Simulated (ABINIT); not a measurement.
**Beyond one shot: NaCl (Fm-3m)**

Aim: iterate the self-energy on NaCl (Fm-3m) and follow the gap from cycle to cycle.

Method: PBE and many-body steps on it, plane waves, in ABINIT 10.8.3.

The database entry behind the starting cell differs from later determinations by our own check (an axis about 0.4 % short against later determinations), so it need not match the best structure at ambient conditions.

## Step 1: The starting structure

The structure is cubic, space group Fm-3m (No. 225). Conventional cell: a = 5.620 Å, b = 5.620 Å, c = 5.620 Å, α = 90.00°, β = 90.00°, γ = 90.00°. Nearest to Na lie 6 Cl at 2.81 Å. Nearest to Cl lie 6 Na at 2.81 Å. Farther neighbours and most contacts between anions are not listed.

The cell and positions come from the Crystallography Open Database and are kept as given unless a step says otherwise.

## Step 2: Empty states on the mesh, 4×4×4 mesh, 30 bands

This step: ABINIT 10.8.3; DFT, PBE, plane waves, norm-conserving pseudopotentials.

The sums over transitions need many empty states on a uniform mesh; this step solves for them.

Input file run.abi:

```
acell 3*1.0 Angstrom
rprim 
  0.000000000000 2.810000000000 2.810000000000
  2.810000000000 0.000000000000 2.810000000000
  2.810000000000 2.810000000000 0.000000000000
ntypat 2
znucl 11 17
natom 2
typat 1 2
xred 
  0.000000000000 0.000000000000 0.000000000000
  0.500000000000 0.500000000000 0.500000000000
pp_dirpath "pseudos"
pseudos "Na.upf, Cl.upf"
ecut 38
ngkpt 4 4 4
nshiftk 1
shiftk 0 0 0
kptopt 1
chksymbreak 0
iscf -2
irdden 1
istwfk *1
nband 30
nbdbuf 4
tolwfr 1e-09
nstep 60
prtvol 0
indata_prefix "in"
outdata_prefix "out"
tmpdata_prefix "tmp"
```

Run with:

```bash
> OMP_NUM_THREADS=1 mpirun -n 4 abinit run.abi > log
```

Numbers of over 12 decimals in the logs are rounded to 6 here.

Log:

```text
.Version 10.8.3 of ABINIT. v10.8.2 released Aug 2026.

 Symmetries : space group Fm -3 m (#225); Bravais cF (face-center cubic)
[... echo of the input left out ...]
== DATASET  1 ==================================================================
-   mpi_nproc: 4, omp_nthreads: 1 (-1 if OMP is not activated)

--- !DatasetInfo
iteration_state: {dtset: 1, }
dimensions: {natom: 2, nkpt: 8, mband: 30, nsppol: 1, nspinor: 1, nspden: 1, mpw: 3383, }
cutoff_energies: {ecut:  38.0, pawecutdg:  -1.0, }
[...]
0.16946    0.38673    0.38673    0.38673    0.46359    0.46359    0.52942    0.61328
   0.61328    0.61328    0.86349    0.92179    0.92179    0.92179    0.99486    0.99486
   0.99486    1.06047    1.06047    1.24826    1.24826    1.24826
 prteigrs : prtvol=0 or 1, do not print more k-points.

== END DATASET(S) ==============================================================
================================================================================

 -outvars: echo values of variables after computation  --------
            nband          30
             nkpt           8
          spgroup         225
 [... the other variables as echoed above ...]

 Calculation completed.
```

Elapsed: 8.5 s, on 4 MPI ranks of Arm Neoverse N1, shared host; peak memory 0.28 GiB; 33 s of CPU time.

This step gave:

```yaml
gap: 5.150 eV
k_of_the_valence_top: 0, 0, 0
k_of_the_conduction_bottom: 0, 0, 0
least_direct_gap: 5.150 eV
k_points_computed: 8
lowest_point_of_the_top_converged_band_above_the_valence_top: 27.90 eV
```

On this mesh the gap is 5.150 eV.

The density comes from a self-consistent run that is not shown.

## Step 3: Screening, 4×4×4 mesh, 26 bands, screening to 87.1 eV

The RPA dielectric matrix is built and inverted for each q.

This step: RPA screening on PBE, plane waves, norm-conserving pseudopotentials.

run.abi, as its differences from that of step 2:

```diff
@@ -20,10 +20,11 @@
 chksymbreak 0
-iscf -2
-irdden 1
 istwfk *1
-nband 30
-nbdbuf 4
-tolwfr 1e-09
-nstep 60
-prtvol 0
+occopt 1
+irdwfk 1
+optdriver 3
+nband 26
+ecuteps 3.2
+inclvkb 2
+awtr 1
+symchi 1
 indata_prefix "in"
```

Log:

```text
.Version 10.8.3 of ABINIT. v10.8.2 released Aug 2026.

 Symmetries : space group Fm -3 m (#225); Bravais cF (face-center cubic)
[... echo of the input left out ...]
== DATASET  1 ==================================================================
-   mpi_nproc: 4, omp_nthreads: 1 (-1 if OMP is not activated)

--- !DatasetInfo
iteration_state: {dtset: 1, }
dimensions: {natom: 2, nkpt: 8, mband: 26, nsppol: 1, nspinor: 1, nspden: 1, mpw: 3383, }
cutoff_energies: {ecut:  38.0, pawecutdg:  -1.0, }
electrons: {nelect:   1.60000000E+01, charge:   0.00000000E+00, occopt:   1.00000000E+00, tsmear:   1.00000000E-02, }

 SCREENING: Calculation of the susceptibility and dielectric matrices

 Based on a program developped by R.W. Godby, V. Olevano, G. Onida, and L. Reining.
 Incorporated in ABINIT by V. Olevano, G.-M. Rignanese, and M. Torrent.
.Using double precision arithmetic ; gwpc =  8

[... cell and pseudopotentials left out ...]
--------------------------------------------------------------------------------

 ==== K-mesh for the wavefunctions ====
 Number of points in the irreducible wedge :     8
[... list of points left out ...]
 Together with 48 symmetry operations and time-reversal symmetry
 yields    64 points in the full Brillouin Zone.

 ==== Q-mesh for the screening function ====
 Number of points in the irreducible wedge :     8
[... list of points left out ...]
 Together with 48 symmetry operations and time-reversal symmetry
 yields    64 points in the full Brillouin Zone.

 setmesh: FFT mesh size selected  =    27x   27x   27
          total number of points  =        19683

 vcoul_init : cutoff-mode = AUXILIARY_FUNCTION
 q-points for optical limit:   1
     1)      0.000010    0.000020    0.000030

- screening: taking advantage of time-reversal symmetry
- Maximum band index for partially occupied states nbvw = 8
- Remaining bands to be divided among processors   nbcw = 18
- Number of bands treated by each node ~4

 Number of electrons calculated from density =   16.0000; Expected =   16.0000
 average of density, n =  0.053429
 r_s =    1.6471
 omega_plasma =   22.2968 [eV]

 calculating chi0 at frequencies [eV] :
  1    0.000000E+00    0.000000E+00
  2    0.000000E+00    2.229681E+01

--------------------------------------------------------------------------------
  q-point number  1        q = ( 0.000000, 0.000000, 0.000000) [r.l.u.]
--------------------------------------------------------------------------------
[... chi0 elements left out ...]
 For q-point:  0.000010 0.000020 0.000030
  dielectric constant =   2.3555
  dielectric constant without local fields =   2.7714

  Average fulfillment of the sum rule on Im[epsilon] for q-point    1 :     26.52  [%]
[... wings left out ...]
  q-point number  2        q = ( 0.250000, 0.000000, 0.000000) [r.l.u.]
--------------------------------------------------------------------------------
[... chi0 elements left out ...]
  Average fulfillment of the sum rule on Im[epsilon] for q-point    2 :     42.63  [%]

 [... 6 further q-points ...]
```

Run time: 8 s. Hardware: 4 MPI ranks; peak memory 0.48 GiB; 32 s of CPU time.

Numbers from this step:

| Quantity | Value |
| --- | --- |
| ε∞ with local fields, on this mesh, along the program's q direction | 2.356 |
| the same without local fields | 2.771 |
| plasma frequency | 22.30 eV |
| plane waves in the screening matrix | 65 |

Local fields lower ε∞ by 15 %. On a Γ-centred mesh this coarse the value itself is usually too large, while a short band sum pulls it down.

## Step 4: G0W0

The self-energy is evaluated for the states that the input lists, and the levels follow from it, in one-shot runs by the linearised quasiparticle equation.

This step: G0W0 on PBE, plane waves, norm-conserving pseudopotentials.

run.abi, as its differences from that of step 3:

```diff
@@ -23,8 +23,15 @@
 irdwfk 1
-optdriver 3
+optdriver 4
 nband 26
+gwcalctyp 0
+ecutsigx 38
+symsigma 1
+nkptgw 1
+kptgw 
+  0.0000000000 0.0000000000 0.0000000000
+bdgw 
+  6 12
 ecuteps 3.2
-inclvkb 2
-awtr 1
-symchi 1
+irdscr 1
+ppmodel 1
 indata_prefix "in"
```

Log:

```text
.Version 10.8.3 of ABINIT. v10.8.2 released Aug 2026.

 Symmetries : space group Fm -3 m (#225); Bravais cF (face-center cubic)
[... echo of the input left out ...]
== DATASET  1 ==================================================================
-   mpi_nproc: 4, omp_nthreads: 1 (-1 if OMP is not activated)

--- !DatasetInfo
iteration_state: {dtset: 1, }
dimensions: {natom: 2, nkpt: 8, mband: 26, nsppol: 1, nspinor: 1, nspden: 1, mpw: 3383, }
cutoff_energies: {ecut:  38.0, pawecutdg:  -1.0, }
electrons: {nelect:   1.60000000E+01, charge:   0.00000000E+00, occopt:   1.00000000E+00, tsmear:   1.00000000E-02, }

 SIGMA: Calculation of the GW corrections

 Based on a program developped by R.W. Godby, V. Olevano, G. Onida, and L. Reining.
 Incorporated in ABINIT by V. Olevano, G.-M. Rignanese, and M. Torrent.
.Using double precision arithmetic ; gwpc =  8

[... cell and pseudopotentials left out ...]
--------------------------------------------------------------------------------

 ==== K-mesh for the wavefunctions ====
 Number of points in the irreducible wedge :     8
[... list of points left out ...]
 Together with 48 symmetry operations and time-reversal symmetry
 yields    64 points in the full Brillouin Zone.

 ==== Q-mesh for screening function ====
 Number of points in the irreducible wedge :     8
[... list of points left out ...]
 Together with 48 symmetry operations and time-reversal symmetry
 yields    64 points in the full Brillouin Zone.

 vcoul_init : cutoff-mode = AUXILIARY_FUNCTION
 q-points for optical limit:   1
     1)      0.000010    0.000020    0.000030
 setmesh: FFT mesh size selected  =    45x   45x   45
          total number of points  =        91125

 Number of electrons calculated from density =   16.0000; Expected =   16.0000
 average of density, n =  0.053429
 r_s =    1.6471
 omega_plasma =   22.2968 [eV]

 === KS Band Gaps ===
  >>>> For spin  1
   Minimum direct gap =   5.1497 [eV], located at k-point      :   0.0000  0.0000  0.0000
   Fundamental gap    =   5.1497 [eV], Top of valence bands at :   0.0000  0.0000  0.0000
                                       Bottom of conduction at :   0.0000  0.0000  0.0000
 SIGMA fundamental parameters:
 PLASMON POLE MODEL  1
 number of plane-waves for SigmaX                 3383
 number of plane-waves for SigmaC and W             65
 number of plane-waves for wavefunctions          3383
 number of bands                                    26
 number of independent spin polarizations            1
 number of spinorial components                      1
 number of k-points in IBZ                           8
 number of q-points in IBZ                           8
 number of symmetry operations                      48
 number of k-points in BZ                           64
 number of q-points in BZ                           64
 number of frequencies for dSigma/dE                 9
 frequency step for dSigma/dE [eV]                0.25
 number of omega for Sigma on real axis              0
 max omega for Sigma on real axis  [eV]           0.00
 zcut for avoiding poles [eV]                     0.10

 EPSILON^-1 parameters (SCR file):
 dimension of the eps^-1 matrix on file             65
 dimension of the eps^-1 matrix used                65
 number of plane-waves for wavefunctions          3383
 number of bands                                    26
 number of q-points in IBZ                           8
 number of frequencies                               2
 number of real frequencies                          1
 number of imag frequencies                          1

 matrix elements of self-energy operator (all in [eV])

 Perturbative Calculation

--- !SelfEnergy_ee
iteration_state: {dtset: 1, }
kpoint     : [   0.000,    0.000,    0.000, ]
spin       : 1
KS_gap     :    5.150
QP_gap     :    7.922
Delta_QP_KS:    2.772
data: !SigmaeeData |
     Band     E0 <VxcDFT>   SigX SigC(E0)      Z dSigC/dE  Sig(E)    E-E0       E
        6  -0.539 -14.493 -18.927   2.561   0.819  -0.221 -16.027  -1.533  -2.072
        7  -0.539 -14.493 -18.927   2.561   0.819  -0.221 -16.027  -1.533  -2.072
        8  -0.539 -14.493 -18.927   2.561   0.819  -0.221 -16.027  -1.533  -2.072
        9   4.611  -8.178  -4.163  -2.590   0.869  -0.150  -6.939   1.239   5.850
       10  10.523  -8.376  -3.599  -2.538   0.865  -0.156  -6.439   1.937  12.460
       11  10.523  -8.376  -3.599  -2.538   0.865  -0.156  -6.439   1.937  12.460
       12  10.523  -8.376  -3.599  -2.538   0.865  -0.156  -6.439   1.937  12.460

== END DATASET(S) ==============================================================
================================================================================

 -outvars: echo values of variables after computation  --------
           etotal      0.0000000000E+00
            nband          26
             nkpt           8
          spgroup         225
 [... the other variables as echoed above ...]

 Calculation completed.
```

Wall time 3.9 s (4 MPI ranks); peak memory 0.59 GiB.

This step gave:

| Quantity | Value |
| --- | --- |
| G0W0 gap on the points computed | 7.922 eV |
| starting gap on the mesh | 5.150 eV |
| k of the valence top | 0, 0, 0 |
| k of the conduction bottom | 0, 0, 0 |
| Z at the valence top | 0.819 |
| Z at the conduction bottom | 0.869 |
| least direct G0W0 gap on the computed points | 7.922 eV |

The gap on the mesh goes from 5.15 eV to 7.92 eV, a correction of +2.77 eV.

## Step 5: Self-consistent COHSEX, cycle 1

This step: self-consistent COHSEX on PBE, plane waves, norm-conserving pseudopotentials.

run.abi, as its differences from that of step 4:

```diff
@@ -25,13 +25,26 @@
 nband 26
-gwcalctyp 0
+gwcalctyp 27
 ecutsigx 38
-symsigma 1
-nkptgw 1
+symsigma 0
+nkptgw 8
 kptgw 
   0.0000000000 0.0000000000 0.0000000000
+  0.2500000000 0.0000000000 0.0000000000
+  0.5000000000 0.0000000000 0.0000000000
+  0.2500000000 0.2500000000 0.0000000000
+  0.5000000000 0.2500000000 0.0000000000
+  -0.2500000000 0.2500000000 0.0000000000
+  0.5000000000 0.5000000000 0.0000000000
+  -0.2500000000 0.5000000000 0.2500000000
 bdgw 
-  6 12
+  1 25
+  1 25
+  1 25
+  1 25
+  1 25
+  1 25
+  1 25
+  1 25
 ecuteps 3.2
 irdscr 1
-ppmodel 1
 indata_prefix "in"
```

Log:

```text
.Version 10.8.3 of ABINIT. v10.8.2 released Aug 2026.

 Symmetries : space group Fm -3 m (#225); Bravais cF (face-center cubic)
[... echo of the input left out ...]
== DATASET  1 ==================================================================
-   mpi_nproc: 4, omp_nthreads: 1 (-1 if OMP is not activated)

--- !DatasetInfo
iteration_state: {dtset: 1, }
dimensions: {natom: 2, nkpt: 8, mband: 26, nsppol: 1, nspinor: 1, nspden: 1, mpw: 3383, }
cutoff_energies: {ecut:  38.0, pawecutdg:  -1.0, }
electrons: {nelect:   1.60000000E+01, charge:   0.00000000E+00, occopt:   1.00000000E+00, tsmear:   1.00000000E-02, }

 SIGMA: Calculation of the GW corrections

 Based on a program developped by R.W. Godby, V. Olevano, G. Onida, and L. Reining.
 Incorporated in ABINIT by V. Olevano, G.-M. Rignanese, and M. Torrent.
.Using double precision arithmetic ; gwpc =  8

[... cell and pseudopotentials left out ...]
--------------------------------------------------------------------------------

 ==== K-mesh for the wavefunctions ====
 Number of points in the irreducible wedge :     8
[... list of points left out ...]
 Together with 48 symmetry operations and time-reversal symmetry
 yields    64 points in the full Brillouin Zone.

 ==== Q-mesh for screening function ====
 Number of points in the irreducible wedge :     8
[... list of points left out ...]
 Together with 48 symmetry operations and time-reversal symmetry
 yields    64 points in the full Brillouin Zone.

 vcoul_init : cutoff-mode = AUXILIARY_FUNCTION
 q-points for optical limit:   1
     1)      0.000010    0.000020    0.000030
 setmesh: FFT mesh size selected  =    45x   45x   45
          total number of points  =        91125

 Number of electrons calculated from density =   16.0000; Expected =   16.0000
[...]
QP_gap     :   12.632
Delta_QP_KS:    4.478
data: !SigmaeeData |
     Band     E_DFT   <VxcDFT>   E(N-1)  <Hhartree>   SigX  SigC[E(N-1)]    Z     dSigC/dE  Sig[E(N)]  DeltaE  E(N)_pert E(N)_diago
[...]
--- !SelfEnergy_ee
iteration_state: {dtset: 1, }
kpoint     : [  -0.250,    0.500,    0.250, ]
spin       : 1
KS_gap     :    9.609
QP_gap     :   14.283
Delta_QP_KS:    4.674
data: !SigmaeeData |
     Band     E_DFT   <VxcDFT>   E(N-1)  <Hhartree>   SigX  SigC[E(N-1)]    Z     dSigC/dE  Sig[E(N)]  DeltaE  E(N)_pert E(N)_diago
[...]
24    25.252   -10.726    25.252    35.978    -3.460    -5.140     1.000     0.000    -8.600     2.126    27.378    27.390
       25    28.107   -10.377    28.107    38.484    -2.997    -5.200     1.000     0.000    -8.197     2.179    30.287    30.363

 New Fermi energy :        1.887604E-02 Ha ,    5.136431E-01 eV
 New Exchange energy :    -9.327085E+00 Ha ,   -2.538029E+02 eV

 === QP Band Gaps ===
  >>>> For spin  1
   Minimum direct gap =   9.0336 [eV], located at k-point      :   0.0000  0.0000  0.0000
   Fundamental gap    =   9.0336 [eV], Top of valence bands at :   0.0000  0.0000  0.0000
                                       Bottom of conduction at :   0.0000  0.0000  0.0000

 writing QP data on file : out_QPS

 Convergence of QP corrections
 >>>>> For spin  1 <<<<<
.  kptgw no:  1; Maximum DeltaE = ( -16.405   0.000) for band index:  1
.  kptgw no:  2; Maximum DeltaE = ( -16.406   0.000) for band index:  1
.  kptgw no:  3; Maximum DeltaE = ( -16.406   0.000) for band index:  1
[...]
.  kptgw no:  7; Maximum DeltaE = ( -16.406   0.000) for band index:  1
.  kptgw no:  8; Maximum DeltaE = ( -16.406   0.000) for band index:  1

== END DATASET(S) ==============================================================
================================================================================

 -outvars: echo values of variables after computation  --------
           etotal      0.0000000000E+00
            nband          26
             nkpt           8
          spgroup         225
 [... the other variables as echoed above ...]

 Calculation completed.
```

Elapsed: 2.2 min, on 4 MPI ranks; peak memory 1.8 GiB; 8.9 min of CPU time.

Numbers from this step:

```yaml
quasiparticle_gap_on_the_mesh: 9.033 eV
gap_of_the_density_functional_on_the_mesh: 5.150 eV
k_of_the_valence_top: 0, 0, 0
k_of_the_conduction_bottom: 0, 0, 0
z_at_the_valence_top: 1
z_at_the_conduction_bottom: 1
least_direct_quasiparticle_gap_on_the_computed_points: 9.033 eV
```

Against G0W0 in ABINIT (4×4×4 mesh, 26 bands, screening to 87.1 eV, Godby-Needs plasmon pole), the gap moves by +1.111 eV.

[end of part 1 of 3]

[Paths, hosts, dates, memory and timing lines, banners, echoed tables and standing remarks are left out of the program output.]

[Logs are printed without paths, hosts, clocks, repeated set-up lines and the standing remarks that a program may print on its own settings, such as how far it seeks lower states.]

[Runs of the session that timed out or met a known fault of the program may be left out.]

[Hosts, paths, dates, database ids (printed as entryN), source tags and the programs' standing remarks are cut or masked in the printed files.]

[G0W0 gaps are taken among the corrected bands and points alone; a level outside them can change the order at an edge.]

[Where the unnamed code stands beside ABINIT at settings called matched, ABINIT's density can come from a denser mesh and the files from another edition; pairs whose starting gaps differed by over 0.03 eV were left out, so agreement reads better than it is.]
